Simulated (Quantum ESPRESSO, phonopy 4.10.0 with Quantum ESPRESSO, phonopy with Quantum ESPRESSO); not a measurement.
# WSe2, 3 layers: zone-centre modes from displaced atoms

Is this structure of WSe2, 3 layers stable at the zone centre?

Main program and level: Quantum ESPRESSO 7.5; DFT PBEsol+D3(BJ), plane waves, GBRV ultrasoft pseudopotentials (first level).

**1. The starting structure**

The cell holds 9 atoms: 3 W and 6 Se. Its edges and angles: a = 3.280 Å, b = 3.280 Å, c = 31.320 Å, α = 90.0°, β = 90.0°, γ = 120.0°. Vacuum lies along c.

**2. The level's own cell, Quantum ESPRESSO PBEsol+D3(BJ)**

A level has its own equilibrium cell, which is sought here; levels that aren't relaxed below take the first one's cell. Plane waves with GBRV ultrasoft potentials: the basis doesn't move with the atoms and converges with the cutoff.

Contents of relax.py:

```python
import os
import numpy as np
from ase.io import read, write
from ase.calculators.espresso import Espresso, EspressoProfile
from ase.constraints import FixSymmetry
from ase.optimize import BFGS
from ase.filters import FrechetCellFilter

def calculator(label):
    return Espresso(profile=EspressoProfile(command='mpirun -n 4 pw.x -nk 4', pseudo_dir=os.path.abspath('pseudo')), directory=label,
                    pseudopotentials={'W': 'W.upf', 'Se': 'Se.upf'}, kpts=(9, 9, 1),
                    input_data=dict(ecutwfc=54.0, ecutrho=324.0, occupations='smearing', smearing='gaussian', degauss=0.002, conv_thr=1e-10,
                                    mixing_beta=0.7, electron_maxstep=200, tprnfor=True, tstress=True, disk_io='none', vdw_corr='dft-d3', dftd3_version=4))

atoms = read('POSCAR')
atoms.set_constraint(FixSymmetry(atoms, symprec=1e-3))
atoms.calc = calculator('relax')
opt = BFGS(FrechetCellFilter(atoms, mask=[1, 1, 0, 0, 0, 1]), trajectory='relax.traj')
if not opt.run(fmax=0.002, steps=80):
    raise RuntimeError('relaxation not converged')
print('cell', atoms.cell.cellpar().round(4), 'volume per atom', round(atoms.get_volume() / len(atoms), 4))
```

Contents of POSCAR:

```
W  Se
 1.0000000000000000
     1.6399999999999999   -2.8405633244129582    0.0000000000000000
     1.6399999999999999    2.8405633244129582    0.0000000000000000
     0.0000000000000000    0.0000000000000000   31.3200000000000003
 W   Se 
   3   6
Direct
  0.3333333333333333  0.6666666666666666  0.2931034482758620
  0.6666666666666666  0.3333333333333333  0.5000000000000000
  0.3333333333333333  0.6666666666666666  0.7068965517241380
  0.6666666666666666  0.3333333333333333  0.3467432950191571
  0.6666666666666666  0.3333333333333333  0.2394636015325671
  0.3333333333333333  0.6666666666666666  0.5536398467432950
  0.3333333333333333  0.6666666666666666  0.4463601532567050
  0.6666666666666666  0.3333333333333333  0.7605363984674330
  0.6666666666666666  0.3333333333333333  0.6532567049808430
```

The run is started by

```sh
$ python relax.py
```

The log of the run:

```text
[banners, grids, parts of the stress and lines that vanish by symmetry left out]
[clock times left out]
Step          Energy          fmax
BFGS:    0   -10035.429459        0.483937
BFGS:    1   -10035.438176        0.437121
BFGS:    2   -10035.462114        0.231960
BFGS:    3   -10035.466440        0.246458
[...]
BFGS:   17   -10035.522237        0.002040
BFGS:   18   -10035.522238        0.000174
cell [  3.2387   3.2387  31.32    90.      90.     120.    ] volume per atom 31.6124
```

Wall time 29 min (4 MPI ranks of Arm Neoverse V2, shared host); 1.9 h of CPU time.

Relaxation path:

```
step  energy less that of the first step (eV)  largest force (eV/Å)  volume (Å³)
   1                                   0.0000                0.2481       291.81
   2                                  -0.0087                0.1772       291.36
   3                                  -0.0327                0.2320       288.70
   4                                  -0.0370                0.2465       288.11
   5                                  -0.0599                0.1798       283.64
   6                                  -0.0616                0.0892       283.32
   7                                  -0.0620                0.0556       283.39
   8                                  -0.0623                0.0586       283.44
   9                                  -0.0635                0.1209       283.58
  10                                  -0.0659                0.1996       283.77
  11                                  -0.0712                0.2979       284.09
  12                                  -0.0795                0.3471       284.48
  13                                  -0.0873                0.2876       284.73
  14                                  -0.0920                0.1007       284.71
  15                                  -0.0926                0.0493       284.52
  16                                  -0.0927                0.0324       284.47
  17                                  -0.0928                0.0069       284.48
  18                                  -0.0928                0.0020       284.50
  19                                  -0.0928                0.0002       284.51
```

```
cell as run  before  after  change
      a (Å)   3.280  3.239  -1.3 %
      b (Å)   3.280  3.239  -1.3 %
```

The atoms that moved most (Å, along periodic axes as changes of fractional coordinates times the final cell, across vacuum about the mean position):

```
atom     dx     dy      dz  length
 Se9  0.000  0.000  -0.236   0.236
 Se4  0.000  0.000   0.236   0.236
  W1  0.000  0.000   0.234   0.234
  W3  0.000  0.000  -0.234   0.234
 Se5  0.000  0.000   0.232   0.232
 Se8  0.000  0.000  -0.232   0.232
```

The relaxed structure:

```xyz
9
Lattice="1.6194 -2.8048 0.0000 1.6194 2.8048 0.0000 0.0000 0.0000 31.3200" Properties=species:S:1:pos:R:3
W     1.6194    0.9349    9.4138
W     1.6194   -0.9349   15.6600
W     1.6194    0.9349   21.9062
Se    1.6194   -0.9349   11.0964
Se    1.6194   -0.9349    7.7322
Se    1.6194    0.9349   17.3413
Se    1.6194    0.9349   13.9787
Se    1.6194   -0.9349   23.5878
Se    1.6194   -0.9349   20.2236
```

Numbers from this step:

| Property | Result |
| --- | --- |
| area per atom | 1.009 Å² |

The cutoff is raised for this step, since the stress converges more slowly than the forces and a low one would shrink the cell.

**3. Forces on displaced atoms, Quantum ESPRESSO PBEsol+D3(BJ) (own cell)**

At the zone centre all cells move alike, so single atoms of the unit cell are moved, by 0.02 Å along the few directions that symmetry leaves unlike.

Contents of forces.py:

```python
import os
import numpy as np
from ase.io import read, write
from ase.calculators.espresso import Espresso, EspressoProfile
from glob import glob

def calculator(label):
    return Espresso(profile=EspressoProfile(command='mpirun -n 4 pw.x -nk 4', pseudo_dir=os.path.abspath('pseudo')), directory=label,
                    pseudopotentials={'W': 'W.upf', 'Se': 'Se.upf'}, kpts=(9, 9, 1),
                    input_data=dict(ecutwfc=40.0, ecutrho=240.0, occupations='smearing', smearing='gaussian', degauss=0.002, conv_thr=1e-10,
                                    mixing_beta=0.7, electron_maxstep=200, tprnfor=True, tstress=False, disk_io='none', vdw_corr='dft-d3', dftd3_version=4))

forces = []
for name in sorted(glob('POSCAR-*')):
    atoms = read(name, format='vasp')
    atoms.calc = calculator(name.replace('POSCAR', 'disp'))
    forces.append(atoms.get_forces())
    print(name, 'energy', round(atoms.get_potential_energy(), 6), 'eV  largest force', round(float(abs(forces[-1]).max()), 5), 'eV/A', flush=True)
np.save('forces.npy', np.array(forces))
```

Contents of POSCAR:

```
W  Se
 1.0000000000000000
     1.6193615306512521   -2.8048164469104742    0.0000000000000000
     1.6193615306512521    2.8048164469104742    0.0000000000000000
     0.0000000000000000    0.0000000000000000   31.3200000000000003
 W   Se 
   3   6
Direct
  0.3333333333333332  0.6666666666666666  0.3005699000000000
  0.6666666666666666  0.3333333333333333  0.5000000000000000
  0.3333333333333332  0.6666666666666666  0.6994301000000001
  0.6666666666666666  0.3333333333333333  0.3542921000000001
  0.6666666666666666  0.3333333333333333  0.2468788000000000
  0.3333333333333332  0.6666666666666666  0.5536811000000000
  0.3333333333333332  0.6666666666666666  0.4463189000000000
  0.6666666666666666  0.3333333333333333  0.7531212000000000
  0.6666666666666666  0.3333333333333333  0.6457079000000000
```

Contents of displace.py:

```python
import phonopy
from phonopy.interface.calculator import read_crystal_structure, write_supercells_with_displacements

cell, info = read_crystal_structure('POSCAR', interface_mode='vasp')
ph = phonopy.Phonopy(cell, supercell_matrix=[1, 1, 1], primitive_matrix='P')
ph.generate_displacements(distance=0.02, is_diagonal=False)
write_supercells_with_displacements('vasp', ph.supercell, ph.supercells_with_displacements)
ph.save('phonopy_disp.yaml')
print(len(ph.supercells_with_displacements), 'displaced supercells of', len(ph.supercell), 'atoms')
```

The run is started by

```sh
$ python displace.py
$ python forces.py
```

The log of the run:

```text
[banners, grids, parts of the stress and lines that vanish by symmetry left out]
POSCAR-001 energy -10035.287029 eV  largest force 0.3385 eV/A
POSCAR-002 energy -10035.284818 eV  largest force 0.61007 eV/A
[...]
POSCAR-013 energy -10035.287659 eV  largest force 0.32932 eV/A
POSCAR-014 energy -10035.287331 eV  largest force 0.35627 eV/A
```

The job ended after 24 min (4 MPI ranks).

The largest force components lie between 0.16 and 0.61 eV/Å. The forces are taken at 40 Ry, well under the cutoff of the relaxation, so they carry a larger basis error.

**4. From forces to phonons, Quantum ESPRESSO PBEsol+D3(BJ) (own cell)**

Forces over shifts give the constants, symmetry fills in the rest, and the drift of the forces is removed so that the acoustic modes vanish at Γ.

Contents of phonons.py:

```python
import numpy as np
import phonopy

ph = phonopy.load('phonopy_disp.yaml', produce_fc=False, is_nac=False)
f = np.load('forces.npy')
ph.forces = f - f.mean(axis=1, keepdims=True)
ph.produce_force_constants()
ph.symmetrize_force_constants()
ph.run_qpoints([[0, 0, 0]])
print('THz', np.round(ph.qpoints.frequencies[0], 3))
ph.set_irreps([0, 0, 0], degeneracy_tolerance=0.05)
ph.show_irreps()
```

The run is started by

```sh
$ python phonons.py
```

The log of the run:

```text
THz [-0.    -0.     0.     0.47   0.47   0.782  0.834  0.834  1.362  5.248
  5.248  5.275  5.275  5.319  5.319  7.457  7.457  7.474  7.474  7.475
  7.475  7.503  7.559  7.659  9.333  9.37   9.382]

-------------------------------
  Irreducible representations
-------------------------------
q-point: [0. 0. 0.]
Point group: -6m2
Point group at q-point: -6m2

Original rotation matrices:

     1         2         3         4         5         6
 --------  --------  --------  --------  --------  --------
  1  0  0  -1  1  0   0 -1  0   1  0  0  -1  1  0   0 -1  0
  0  1  0  -1  0  0   1 -1  0   0  1  0  -1  0  0   1 -1  0
  0  0  1   0  0 -1   0  0  1   0  0 -1   0  0  1   0  0 -1

     7         8         9        10        11        12
 --------  --------  --------  --------  --------  --------
  0 -1  0   1  0  0  -1  1  0   0 -1  0   1  0  0  -1  1  0
 -1  0  0   1 -1  0   0  1  0  -1  0  0   1 -1  0   0  1  0
  0  0 -1   0  0  1   0  0 -1   0  0  1   0  0 -1   0  0  1

Transformation matrix:

 1.000  0.000  0.000
 0.000  1.000  0.000
 0.000  0.000  1.000

Rotation matrices after transformation matrix:

     E        S3        C3        sgh       C3        S3
 --------  --------  --------  --------  --------  --------
  1  0  0  -1  1  0   0 -1  0   1  0  0  -1  1  0   0 -1  0
  0  1  0  -1  0  0   1 -1  0   0  1  0  -1  0  0   1 -1  0
  0  0  1   0  0 -1   0  0  1   0  0 -1   0  0  1   0  0 -1

    C'2       sgv       C'2       sgv       C'2       sgv
 --------  --------  --------  --------  --------  --------
  0 -1  0   1  0  0  -1  1  0   0 -1  0   1  0  0  -1  1  0
 -1  0  0   1 -1  0   0  1  0  -1  0  0   1 -1  0   0  1  0
  0  0 -1   0  0  1   0  0 -1   0  0  1   0  0 -1   0  0  1

Character table:

  1 (  -0.000): Not found. Try adjusting tolerance value in IRREPS.
    ( 3,   0.0) ( 2, 180.0) ( 0,   0.0) ( 1,   0.0) ( 0,   0.0) ( 2, 180.0)
    ( 1, 180.0) ( 1,   0.0) ( 1, 180.0) ( 1,   0.0) ( 1, 180.0) ( 1,   0.0)

  4 (   0.470): E''
    ( 2,   0.0) ( 1,   0.0) ( 1, 180.0) ( 2, 180.0) ( 1, 180.0) ( 1,   0.0)
    ( 0,   0.0) ( 0,   0.0) ( 0,   0.0) ( 0,   0.0) ( 0,   0.0) ( 0,   0.0)

  6 (   0.782): A1'
    ( 1,   0.0) ( 1,   0.0) ( 1,   0.0) ( 1,   0.0) ( 1,   0.0) ( 1,   0.0)
    ( 1,   0.0) ( 1,   0.0) ( 1,   0.0) ( 1,   0.0) ( 1,   0.0) ( 1,   0.0)

  7 (   0.834): E'
    ( 2,   0.0) ( 1, 180.0) ( 1, 180.0) ( 2,   0.0) ( 1, 180.0) ( 1, 180.0)
    ( 0,   0.0) ( 0,   0.0) ( 0,   0.0) ( 0,   0.0) ( 0,   0.0) ( 0,   0.0)

  9 (   1.362): A2''
    ( 1,   0.0) ( 1, 180.0) ( 1,   0.0) ( 1, 180.0) ( 1,   0.0) ( 1, 180.0)
    ( 1, 180.0) ( 1,   0.0) ( 1, 180.0) ( 1,   0.0) ( 1, 180.0) ( 1,   0.0)

 10 (   5.248): Not found. Try adjusting tolerance value in IRREPS.
    ( 6,   0.0) ( 1,   0.0) ( 3, 180.0) ( 2, 180.0) ( 3, 180.0) ( 1,   0.0)
    ( 0,   0.0) ( 0,   0.0) ( 0,   0.0) ( 0,   0.0) ( 0,   0.0) ( 0,   0.0)

 16 (   7.457): Not found. Try adjusting tolerance value in IRREPS.
    ( 7,   0.0) ( 0,   0.0) ( 2, 180.0) ( 3,   0.0) ( 2, 180.0) ( 0,   0.0)
    ( 1,   0.0) ( 1,   0.0) ( 1,   0.0) ( 1,   0.0) ( 1,   0.0) ( 1,   0.0)

 23 (   7.559): A2''
    ( 1,   0.0) ( 1, 180.0) ( 1,   0.0) ( 1, 180.0) ( 1,   0.0) ( 1, 180.0)
    ( 1, 180.0) ( 1,   0.0) ( 1, 180.0) ( 1,   0.0) ( 1, 180.0) ( 1,   0.0)

 24 (   7.659): A1'
    ( 1,   0.0) ( 1,   0.0) ( 1,   0.0) ( 1,   0.0) ( 1,   0.0) ( 1,   0.0)
    ( 1,   0.0) ( 1,   0.0) ( 1,   0.0) ( 1,   0.0) ( 1,   0.0) ( 1,   0.0)

 25 (   9.333): Not found. Try adjusting tolerance value in IRREPS.
    ( 3,   0.0) ( 1, 180.0) ( 3,   0.0) ( 1, 180.0) ( 3,   0.0) ( 1, 180.0)
    ( 1, 180.0) ( 3,   0.0) ( 1, 180.0) ( 3,   0.0) ( 1, 180.0) ( 3,   0.0)
```

Numbers from this step:

| Property | Result |
| --- | --- |
| highest optical zone-centre mode (no LO-TO term) | 313.0 cm⁻¹ |
| lowest optical zone-centre mode | 15.68 cm⁻¹ |

No LO-TO term; unit eigenvectors of the mass-weighted matrix. Modes at Γ, with each element's share of the kinetic energy:

```
mode  frequency (cm⁻¹)  W %  Se %
   1               0.0   54    46
   2               0.0   54    46
   3               0.0   54    46
   4              15.7   54    46
   5              15.7   54    46
   6              26.1   54    46
   7              27.8   54    46
   8              27.8   54    46
   9              45.4   55    45
  10             175.1    0   100
  11             175.1    0   100
  12             175.9    0   100
  13             175.9    0   100
  14             177.4    0   100
  15             177.4    0   100
  16             248.8   46    54
  17             248.8   46    54
  18             249.3   46    54
  19             249.3   46    54
  20             249.3   46    54
  21             249.3   46    54
  22             250.3    0   100
  23             252.1    0   100
  24             255.5    0   100
  25             311.3   46    54
  26             312.5   46    54
  27             313.0   45    55
```

Displacements in mode 5 (15.7 cm⁻¹), the largest set to 1:
```
W1   0.99 -0.38  0.00
W2   0.00  0.00  0.00
W3  -0.99  0.38  0.00
Se4  0.97 -0.38  0.00
Se5  1.00 -0.39  0.00
Se6 -0.03  0.01  0.00
Se7  0.03 -0.01  0.00
Se8 -1.00  0.39  0.00
Se9 -0.97  0.38  0.00
```

Displacements in mode 23 (252.1 cm⁻¹), the largest set to 1:
```
W1   0.00  0.00  0.01
W2   0.00  0.00 -0.03
W3   0.00  0.00  0.01
Se4  0.00  0.00  1.00
Se5  0.00  0.00 -0.98
Se6  0.00  0.00  0.00
Se7  0.00  0.00  0.00
Se8  0.00  0.00 -0.98
Se9  0.00  0.00  1.00
```

The lowest optical mode at Γ lies at 16 cm⁻¹. The 6 lowest optical modes, in which whole layers slide or breathe, lie at 16, 26, 28 and 45 cm⁻¹.

**5. The level's own cell, Quantum ESPRESSO PBEsol+D2**

A level has its own equilibrium cell, which is sought here; levels that aren't relaxed below take the first one's cell. Plane waves with GBRV ultrasoft potentials: the basis doesn't move with the atoms and converges with the cutoff.

The potential files stay those of the level before.

This step: DFT PBEsol+D2, plane waves, GBRV ultrasoft pseudopotentials (Quantum ESPRESSO 7.5).

Changes to relax.py since step 2:

```diff
@@ -12,3 +12,3 @@
                     input_data=dict(ecutwfc=54.0, ecutrho=324.0, occupations='smearing', smearing='gaussian', degauss=0.002, conv_thr=1e-10,
-                                    mixing_beta=0.7, electron_maxstep=200, tprnfor=True, tstress=True, disk_io='none', vdw_corr='dft-d3', dftd3_version=4))
+                                    mixing_beta=0.7, electron_maxstep=200, tprnfor=True, tstress=True, disk_io='none', vdw_corr='grimme-d2'))
```

POSCAR is that of step 3.

The run is started by

```sh
$ python relax.py
```

The log of the run:

```text
[banners, grids, parts of the stress and lines that vanish by symmetry left out]
[clock times left out]
Step          Energy          fmax
BFGS:    0   -10036.193064        0.240474
BFGS:    1   -10036.195361        0.235661
BFGS:    2   -10036.211018        0.227908
BFGS:    3   -10036.215171        0.178533
[...]
BFGS:   18   -10036.221268        0.002422
BFGS:   19   -10036.221269        0.000415
cell [  3.2737   3.2737  31.32    90.      90.     120.    ] volume per atom 32.2997
```

It took 32 min on 4 MPI ranks; 2.2 h of CPU time.

Step by step:

```
step  energy less that of the first step (eV)  largest force (eV/Å)  volume (Å³)
   1                                   0.0000                0.1053       284.51
   2                                  -0.0023                0.0839       284.73
   3                                  -0.0180                0.2279       287.45
   4                                  -0.0221                0.1785       288.58
   5                                  -0.0266                0.1255       290.19
   6                                  -0.0275                0.0721       290.50
   7                                  -0.0279                0.0403       290.60
   8                                  -0.0279                0.0175       290.59
   9                                  -0.0279                0.0061       290.59
  10                                  -0.0279                0.0073       290.60
  11                                  -0.0279                0.0108       290.61
  12                                  -0.0280                0.0186       290.62
  13                                  -0.0280                0.0279       290.64
  14                                  -0.0281                0.0339       290.66
  15                                  -0.0281                0.0285       290.68
  16                                  -0.0282                0.0132       290.69
  17                                  -0.0282                0.0091       290.69
  18                                  -0.0282                0.0059       290.69
  19                                  -0.0282                0.0024       290.70
  20                                  -0.0282                0.0004       290.70
```

```
cell as run  before  after  change
      a (Å)   3.239  3.274  +1.1 %
      b (Å)   3.239  3.274  +1.1 %
```

The atoms that moved most (Å, along periodic axes as changes of fractional coordinates times the final cell, across vacuum about the mean position):

```
atom     dx     dy      dz  length
 Se8  0.000  0.000  -0.034   0.034
 Se5  0.000  0.000   0.034   0.034
  W3  0.000  0.000  -0.019   0.019
  W1  0.000  0.000   0.019   0.019
 Se6  0.000  0.000  -0.018   0.018
 Se7  0.000  0.000   0.018   0.018
```

Final coordinates:

```
W Se
1.0
     1.63687   -2.83514    0.00000
     1.63687    2.83514    0.00000
     0.00000    0.00000   31.32000
W Se
3 6
Direct
  0.33333 0.66667 0.30118
  0.66667 0.33333 0.50000
  0.33333 0.66667 0.69882
  0.66667 0.33333 0.35430
  0.66667 0.33333 0.24795
  0.33333 0.66667 0.55310
  0.33333 0.66667 0.44690
  0.66667 0.33333 0.75205
  0.66667 0.33333 0.64570
```

Worked out from the results:

```yaml
area_per_atom: 1.031 Å²
```

The cutoff is raised for this step, since the stress converges more slowly than the forces and a low one would shrink the cell.

[end of part 1 of 2]

[Host names and launcher messages were left out of these logs when they were recorded.]

[Logs are printed without paths, hosts, clocks, repeated set-up lines and the standing remarks that a program may print on its own settings, such as how far it seeks lower states.]

[Hosts, paths, dates, database ids (printed as entryN), source tags and the programs' standing remarks are cut or masked in the printed files.]
